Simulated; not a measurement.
### Zr2CO2 MXene/Bi2Te3 quintuple layer periodic stack (55 atoms): geometry optimisation

The cell holds 55 atoms: 7 C, 14 Zr, 14 O, 12 Te and 8 Bi. Its edges and angles: a = 8.759 Å, b = 8.759 Å, c = 18.610 Å, α = 90.0°, β = 90.0°, γ = 120.0°. It derives from Zr2CO2 and Bi2Te3. 7 cells of Zr2CO2 MXene (a = 3.31 A, strained +0.01 %) and 4 cells of Bi2Te3 quintuple layer (a = 4.38 A, -0.01 %) on one hexagonal cell, twist 40.89 deg; facing atoms 3.34, 3.17 A apart; periodic along z; displaced by a Gaussian of 0.01 A; then relaxed. Regions: layer 1, 35 atoms (7 C, 14 Zr and 14 O); layer 2, 20 atoms (12 Te and 8 Bi). The structure's axis is c.

| Quantity | Value |
| --- | --- |
| method | Kohn-Sham DFT, PBE+D4, PAW (set soft_2, large core), plane waves |
| program | unnamed code |
| settings of one run | cutoff 420 eV, 2×2×1 k-mesh, Gaussian occupations, smearing width 0.025 eV, threads 4, repeats 1×1×1 |
| cost | 3 runs, 4.4 min in all on 4 threads of Arm Neoverse V2, shared host (the runs of this entry) |
| notes | The program’s warnings: datasets by core. Spin–orbit coupling is left out, which matters for the levels of the heavy elements. |
| energy change in the relaxation | -3.885 meV/atom |
| r.m.s. displacement | 0.045 Å |
| largest displacement | 0.088 Å |
| free energy per atom | -4124.5478 eV/atom |
| density | 6.431 g/cm³ |
| pressure | -0.8907 GPa |
| r.m.s. force component | 0.00305 eV/Å |
| spacing of highest filled and lowest empty level | 0.9545 eV |
| wall time of the 3 DFT runs | 4.4 min |

Relaxation lowers the energy by 3.88 meV/atom and moves atoms by 0.045 Å r.m.s.; the r.m.s. force component goes from 0.26 to 0.0031 eV/Å, the pressure goes from -0.77 to -0.89 GPa, and the gap from 0.791 to 0.955 eV. By the final cutoffs no bond was broken or made. First to last step the energy falls by 0.214 eV; the largest move, 0.09 Å, is that of Bi53, with 1 other atom within 2 % of it.

[Hosts, paths, dates, database ids (printed as entryN), source tags and the programs' standing remarks are cut or masked in the printed files.]
